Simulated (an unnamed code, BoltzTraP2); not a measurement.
**Strain and the band edges of CsNaI2 (invented, started as alpha-NaFeO2)**

What does a small strain do to the gap and valleys of CsNaI2 (invented, started as alpha-NaFeO2)? The cell was relaxed beforehand at this level; its volume lies 3.8 % over that of the starting entry.

Main program and level: unnamed code; DFT PBE, scalar-relativistic, plane waves, PAW.

## (1) The starting structure

The structure is trigonal, space group R-3m (No. 166). Conventional cell: a = 5.012 Å, b = 5.012 Å, c = 25.491 Å, α = 90.00°, β = 90.00°, γ = 120.00°. Nearest to Na lie 6 I at 3.37 Å. Nearest to Cs lie 6 I at 3.83 Å. Nearest to I lie 3 Na at 3.37 Å and 3 Cs at 3.83 Å. Farther neighbours and most contacts between anions are not listed.

## (2) Tight relaxation

The runs that follow take small differences, which need a base closer to rest than an ordinary relaxation gives.

input.yaml reads:

```yaml
crystal:
  lattice:
    - [2.505880106, 1.4467705538, 8.4968958577]
    - [-2.505880106, 1.4467705538, 8.4968958577]
    - [0.0, -2.8935411075, 8.4968958577]
  atoms:
    - { symbol: Na, position: [1.0, 0.0, 0.0] }
    - { symbol: Cs, position: [0.5, 0.5, 0.5] }
    - { symbol: I, position: [0.2653433876, 0.2653433876, 0.2653433876] }
    - { symbol: I, position: [0.7346566124, 0.7346566124, 0.7346566124] }
kpoints:
  mp_grid: { grid: [6, 6, 6] }
hamiltonian:
  xc: pbe
scf:
  occupations: { method: fixed }
output:
  forces: true
  stress: true
  eigenvalues: true
relax:
  adjacent_minimum: "off"
  f_tol: 0.001
  max_steps: 60
  cell: { stress_tol: 0.01 }
```

The run is started by

```
> dft run input.yaml --threads 2 --pin off --max-ram 5120MiB --backend cpu --events-out ev --progress --plain --runs-dir out
```

Numbers of over 12 decimals in the logs are rounded to 6 here.

Log:

```text
[...]
cell:  # Å, volume = 184.9537 Å³
    - [2.506162, 1.446933, 8.500690]
    - [-2.506162, 1.446933, 8.500690]
    - [0, -2.893866, 8.500690]
  atoms:
    - { symbol: Na, position: [1.0, 0.0, -5.551115123125783e-17] }
    - { symbol: Cs, position: [0.5, 0.5, 0.5] }
    - { symbol: I, position: [0.265417, 0.265417, 0.265417] }
    - { symbol: I, position: [0.734583, 0.734583, 0.734583] }
[key lines of the parts left out:]
SCF converged after 7 iterations
Free energy (F): -22188.557659 eV
Fermi energy:    2.435017 eV
P = ⅓ Tr σ = 0.0010 GPa (0.010 kbar)
```

Run time: 14 s. Hardware: 2 threads of Intel Xeon Platinum 8488C (Sapphire Rapids), shared host; peak memory 0.62 GiB; 28 s of CPU time.

Little changed from the start: no atom moved by 0.005 Å and no cell edge by 0.1 %.

Numbers from this step:

- free energy: -22188.5577 eV
- pressure: 0.001020 GPa
- energy per atom: -5547.1394 eV
- volume per atom: 46.24 Å³
- VBM k: 0, 0, 0
- CBM k: 0, 0, 0
- gap on the ground-state mesh: 3.529 eV
- direct gap on the ground-state mesh: 3.529 eV

## (3) Curvature at the band edges

The curvature is taken from levels at small steps around each extremum, in 13 directions and at two step lengths.

input.yaml reads:

```yaml
crystal:
  lattice:
    - [2.506161879, 1.4469332355, 8.5006897787]
    - [-2.506161879, 1.4469332355, 8.5006897787]
    - [0.0, -2.893866471, 8.5006897787]
  atoms:
    - { symbol: Na, position: [1.0, 0.0, 0.0] }
    - { symbol: Cs, position: [0.5, 0.5, 0.5] }
    - { symbol: I, position: [0.2654169612, 0.2654169612, 0.2654169612] }
    - { symbol: I, position: [0.7345830388, 0.7345830388, 0.7345830388] }
kpoints:
  mp_grid: { grid: [6, 6, 6] }
hamiltonian:
  xc: pbe
scf:
  occupations: { method: gaussian, width: 0.01 }
  n_extra_bands: 10
output:
  eigenvalues: true
  eigenstates:
    kpoints:
      - [0.0, 0.0, 0.0]
      - [0.003190944, -0.003190944, 0.0]
      - [0.001842293, 0.001842293, -0.003684585]
      - [0.010823414, 0.010823414, 0.010823414]
      - [0.003559036, -0.000953641, -0.002605395]
      - [0.000953641, -0.003559036, 0.002605395]
      - [0.009909648, 0.005396971, 0.00765331]
      - [-0.005396971, -0.009909648, -0.00765331]
      [... 204 more points cut here ...]
checkpoint:
  read: start.run
  write: ck
  compress: false
  write_wavefunctions: false
  write_every: 100000
```

Log:

```text
Warning: checkpoint.read: basis.xc_grid differs: saved 2, current 1 (points along each axis for each point of the dense box; where the key is left out runs that use forces, runs that use the stress, dielectric runs by a finite field, finite-displacement phonons, runs of phonons.displacement_patterns under a GGA or a meta-GGA, phonons by method: dfpt, dielectric runs by the response, runs on support functions, runs on [...]
[...]
--- Band table (eV; the first three rows and the last of 32) ---
  k-point 0: bands = [... 22 lower, 2.0686, 2.3665, 2.3665, 2.4350, 5.9638, 7.6952, 7.7279, 8.4484, ... 6 higher]
  k-point 1: bands = [... 22 lower, 1.9993, 2.0381, 2.3371, 2.3438, 6.5491, 7.7017, 8.0065, 8.5848, ... 6 higher]
  k-point 2: bands = [... 22 lower, 1.7681, 1.8642, 2.2303, 2.2861, 7.3071, 7.4846, 8.3543, 8.8469, ... 6 higher]
  k-point 31: bands = [... 22 lower, 2.1775, 2.1775, 2.2484, 2.2484, 7.0610, 7.1650, 7.3221, 8.6311, ... 6 higher]
[key lines of the parts left out:]
SCF converged after 2 iterations
Free energy (F): -22188.557672 eV
Fermi energy:    4.199424 eV
```

It took 19 s on 2 threads; peak memory 0.93 GiB; 37 s of CPU time.

Numbers from this step:

- gap: 3.529 eV
- least direct gap at the extrema: 3.529 eV

Principal masses from central differences at 0.008 and 0.03 1/Å; none where several bands meet, where no mass tensor could be fitted or where the gap at the point is too small for a parabola. Band extrema:

| band | point | k1 | k2 | k3 | valleys in the zone | degeneracy | E - E_VBM (eV) | direct gap there (eV) | m1 (m_e) | m2 (m_e) | m3 (m_e) | DOS mass of one valley (m_e) | conductivity mass (m_e) | non-parabolicity (1/eV) |
| --- | --- | --- | --- | --- | --- | --- | --- | --- | --- | --- | --- | --- | --- | --- |
| conduction | Γ | 0 | 0 | 0 | 1 | 1 | 3.529 | 3.529 | 0.317 | 0.319 | 0.319 | 0.318 | 0.318 | - |
| conduction | F | 0 | -0.5 | -0.5 | 3 | 1 | 4.436 | 4.749 | 0.443 | 0.556 | 1.71 | 0.749 | 0.646 | - |
| valence | Γ | 0 | 0 | 0 | 1 | 1 | 0 | 3.529 | 0.507 | 2.03 | 2.03 | 1.28 | 1.01 | - |
| valence | (0.23,0.34,0.58) | 0.2265 | 0.3409 | -0.4172 | 12 | 1 | -0.1166 | 4.966 | 0.961 | 2.5 | 11.8 | 3.05 | 1.97 | - |

The refined gap is 3.529 eV, within a few meV of the value on the ground-state mesh. Spin–orbit coupling is left out, and with these heavy atoms it can move the edges and change the masses.

## (4) Strained cell: uniform, +0.5 %

Uniform scaling of the cell gives the volume potentials and the stiffness against it.

The cell differs from the one that the last finished run ended in (a 8.980 → 9.025 Å, b 8.980 → 9.025 Å, c 8.980 → 9.025 Å).

input.yaml reads:

```yaml
crystal:
  lattice:
    - [2.5186926884, 1.4541679017, 8.5431932276]
    - [-2.5186926884, 1.4541679017, 8.5431932276]
    - [0.0, -2.9083358033, 8.5431932276]
  atoms:
    - { symbol: Na, position: [1.0, 0.0, 0.0] }
    - { symbol: Cs, position: [0.5, 0.5, 0.5] }
    - { symbol: I, position: [0.2654169612, 0.2654169612, 0.2654169612] }
    - { symbol: I, position: [0.7345830388, 0.7345830388, 0.7345830388] }
kpoints:
  mp_grid: { grid: [6, 6, 6] }
hamiltonian:
  xc: pbe
scf:
  occupations: { method: gaussian, width: 0.01 }
  n_extra_bands: 7
output:
  forces: true
  stress: true
  eigenvalues: true
  eigenstates: { kpoints: [[0.0, 0.0, 0.0], [0.0, 0.0, 0.0]] }
  write_potential: true
  volumetric_format: npy
relax:
  adjacent_minimum: "off"
  f_tol: 0.002
  max_steps: 30
```

Log:

```text
[...]
--- Relaxed structure (3 steps of the walk, 3 accepted, 0 SCFs on fresh bases) ---
  F+E_penalty+E_count = -22188.55627952 eV   max|allowed force component| = 1.673e-5 eV/Å
  atoms:
    - { symbol: Na, position: [1.0, 5.551115123125783e-17, 0.0] }
    - { symbol: Cs, position: [0.5, 0.5, 0.5] }
    - { symbol: I, position: [0.265273, 0.265273, 0.265273] }
    - { symbol: I, position: [0.734727, 0.734727, 0.734727] }
[key lines of the parts left out:]
SCF converged after 4 iterations
Free energy (F): -22188.556280 eV
Fermi energy:    4.064748 eV
P = ⅓ Tr σ = -0.1578 GPa (-1.578 kbar)
```

The job ended after 11 s (2 threads; peak memory 0.58 GiB; 21 s of CPU time).

No atom moved by 0.005 Å in the relaxation.

From the run's Fermi level; bands 1 to 26 are filled. Levels at the listed points:

| k1 | k2 | k3 | band 24 (eV) | band 25 (eV) | band 26 (eV) | band 27 (eV) | band 28 (eV) | band 29 (eV) |
| --- | --- | --- | --- | --- | --- | --- | --- | --- |
| 0 | 0 | 0 | -1.815 | -1.815 | -1.752 | 1.752 | 3.51 | 3.535 |
| 0 | 0 | 0 | -1.815 | -1.815 | -1.752 | 1.752 | 3.51 | 3.535 |

The pressure is -0.16 GPa.

## (5) Strained cell: uniform, -0.5 %

The same strain reversed: the difference of the two runs gives the linear term.

The cell differs from the one that the last finished run ended in (a 9.025 → 8.935 Å, b 9.025 → 8.935 Å, c 9.025 → 8.935 Å).

input.yaml, as its differences from that of step 4:

```diff
@@ -2,5 +2,5 @@
   lattice:
-    - [2.5186926884, 1.4541679017, 8.5431932276]
-    - [-2.5186926884, 1.4541679017, 8.5431932276]
-    - [0.0, -2.9083358033, 8.5431932276]
+    - [2.4936310696, 1.4396985693, 8.4581863298]
+    - [-2.4936310696, 1.4396985693, 8.4581863298]
+    - [0.0, -2.8793971386, 8.4581863299]
   atoms:
```

Log:

```text
[...]
Crystal: 4 atoms, lattice volume = 182.193 Å³
Basis set: ecut = 420 eV, 3533 PW (Γ), FFT grids on a1−a2, a2, −a2+a3, exchange–correlation on 72×120×72 points (8 copies of the dense FFT grid, shifted against one another)
Bands: 33, of which v1, the nominal top of the filled ones, is band 26 counted from 1 (25 counted from 0)
Symmetry: 12 space group operations
[...]
--- Relaxed structure (3 steps of the walk, 3 accepted, 0 SCFs on fresh bases) ---
  F+E_penalty+E_count = -22188.55617703 eV   max|allowed force component| = 4.119e-5 eV/Å
  atoms:
    - { symbol: Na, position: [1.0, 0.0, 0.0] }
    - { symbol: Cs, position: [0.500000, 0.500000, 0.5] }
    - { symbol: I, position: [0.265547, 0.265547, 0.265547] }
    - { symbol: I, position: [0.734453, 0.734453, 0.734453] }
[key lines of the parts left out:]
SCF converged after 4 iterations
Free energy (F): -22188.556177 eV
Fermi energy:    4.337315 eV
P = ⅓ Tr σ = 0.1732 GPa (1.732 kbar)
```

Run time: 11 s. Hardware: 2 threads; peak memory 0.59 GiB; 20 s of CPU time.

No atom moved by 0.005 Å in the relaxation.

From the run's Fermi level; bands 1 to 26 are filled. Levels at the listed points:

| k1 | k2 | k3 | band 24 (eV) | band 25 (eV) | band 26 (eV) | band 27 (eV) | band 28 (eV) | band 29 (eV) |
| --- | --- | --- | --- | --- | --- | --- | --- | --- |
| 0 | 0 | 0 | -1.851 | -1.851 | -1.777 | 1.777 | 3.481 | 3.521 |
| 0 | 0 | 0 | -1.851 | -1.851 | -1.777 | 1.777 | 3.481 | 3.521 |

The pressure is 0.17 GPa.

## (6) Strained cell: along x, +0.5 %

A stretch along x gives the potentials and stresses for that axis.

The cell differs from the one that the last finished run ended in (a 8.935 → 8.983 Å, b 8.935 → 8.983 Å, c 8.935 → 8.980 Å).

input.yaml, as its differences from that of step 5:

```diff
@@ -2,5 +2,5 @@
   lattice:
-    - [2.4936310696, 1.4396985693, 8.4581863298]
-    - [-2.4936310696, 1.4396985693, 8.4581863298]
-    - [0.0, -2.8793971386, 8.4581863299]
+    - [2.5186926884, 1.4469332355, 8.5006897787]
+    - [-2.5186926884, 1.4469332355, 8.5006897787]
+    - [0.0, -2.893866471, 8.5006897787]
   atoms:
```

Log:

```text
[...]
Crystal: 4 atoms, lattice volume = 185.878 Å³
Basis set: ecut = 420 eV, 3671 PW (Γ), FFT grids on a1−a2, a2, −a2+a3, exchange–correlation on 72×128×72 points (8 copies of the dense FFT grid, shifted against one another)
Bands: 33, of which v1, the nominal top of the filled ones, is band 26 counted from 1 (25 counted from 0)
Symmetry: 4 space group operations
[...]
--- Relaxed structure (3 steps of the walk, 3 accepted, 0 SCFs on fresh bases) ---
  F+E_penalty+E_count = -22188.55744846 eV   max|allowed force component| = 5.801e-4 eV/Å
  atoms:
    - { symbol: Na, position: [1.0, 5.551115123125783e-17, 0.0] }
    - { symbol: Cs, position: [0.5, 0.5, 0.5] }
    - { symbol: I, position: [0.264828, 0.264828, 0.266519] }
    - { symbol: I, position: [0.735172, 0.735172, 0.733481] }
[key lines of the parts left out:]
SCF converged after 5 iterations
Free energy (F): -22188.557448 eV
Fermi energy:    4.156027 eV
P = ⅓ Tr σ = -0.0502 GPa (-0.502 kbar)
```

The job ended after 22 s (2 threads; peak memory 0.73 GiB; 42 s of CPU time).

Hardly anything moved in the relaxation; the energy changed by under 0.2 meV an atom.

From the run's Fermi level; bands 1 to 26 are filled. Levels at the listed points:

| k1 | k2 | k3 | band 24 (eV) | band 25 (eV) | band 26 (eV) | band 27 (eV) | band 28 (eV) | band 29 (eV) |
| --- | --- | --- | --- | --- | --- | --- | --- | --- |
| 0 | 0 | 0 | -1.833 | -1.83 | -1.759 | 1.759 | 3.507 | 3.527 |
| 0 | 0 | 0 | -1.833 | -1.83 | -1.759 | 1.759 | 3.507 | 3.527 |

## (7) Strained cell: along x, -0.5 %

The opposite sign, so that central differences cancel the even orders.

The cell differs from the one that the last finished run ended in (γ 32.6 → 32.3°; other edges change by under 0.2 %).

input.yaml, as its differences from that of step 6:

```diff
@@ -2,4 +2,4 @@
   lattice:
-    - [2.5186926884, 1.4469332355, 8.5006897787]
-    - [-2.5186926884, 1.4469332355, 8.5006897787]
+    - [2.4936310696, 1.4469332355, 8.5006897787]
+    - [-2.4936310696, 1.4469332355, 8.5006897787]
     - [0.0, -2.893866471, 8.5006897787]
```

Log:

```text
[...]
Crystal: 4 atoms, lattice volume = 184.029 Å³
Basis set: ecut = 420 eV, 3595 PW (Γ), FFT grids on a1−a2, a2, −a2+a3, exchange–correlation on 72×120×72 points (8 copies of the dense FFT grid, shifted against one another)
Bands: 33, of which v1, the nominal top of the filled ones, is band 26 counted from 1 (25 counted from 0)
Symmetry: 4 space group operations
[...]
--- Relaxed structure (3 steps of the walk, 3 accepted, 0 SCFs on fresh bases) ---
  F+E_penalty+E_count = -22188.55743712 eV   max|allowed force component| = 7.175e-4 eV/Å
  atoms:
    - { symbol: Na, position: [1.0, 5.551115123125783e-17, 0.0] }
    - { symbol: Cs, position: [0.5, 0.5, 0.5] }
    - { symbol: I, position: [0.265963, 0.265963, 0.264351] }
    - { symbol: I, position: [0.734037, 0.734037, 0.735649] }
[key lines of the parts left out:]
SCF converged after 5 iterations
Free energy (F): -22188.557437 eV
Fermi energy:    4.243226 eV
P = ⅓ Tr σ = 0.0545 GPa (0.545 kbar)
```

The job ended after 21 s (2 threads; peak memory 0.71 GiB; 41 s of CPU time).

Hardly anything moved in the relaxation; the energy changed by under 0.2 meV an atom.

From the run's Fermi level; bands 1 to 26 are filled. Levels at the listed points:

| k1 | k2 | k3 | band 24 (eV) | band 25 (eV) | band 26 (eV) | band 27 (eV) | band 28 (eV) | band 29 (eV) |
| --- | --- | --- | --- | --- | --- | --- | --- | --- |
| 0 | 0 | 0 | -1.837 | -1.833 | -1.77 | 1.77 | 3.485 | 3.53 |
| 0 | 0 | 0 | -1.837 | -1.833 | -1.77 | 1.77 | 3.485 | 3.53 |

[end of part 1 of 2]

[Launcher and loader lines and one remark on files are left out of these logs.]

[Logs are printed without paths, hosts, clocks, repeated set-up lines and the standing remarks that a program may print on its own settings, such as how far it seeks lower states.]

[Hosts, paths, dates, database ids (printed as entryN), source tags and the programs' standing remarks are cut or masked in the printed files.]
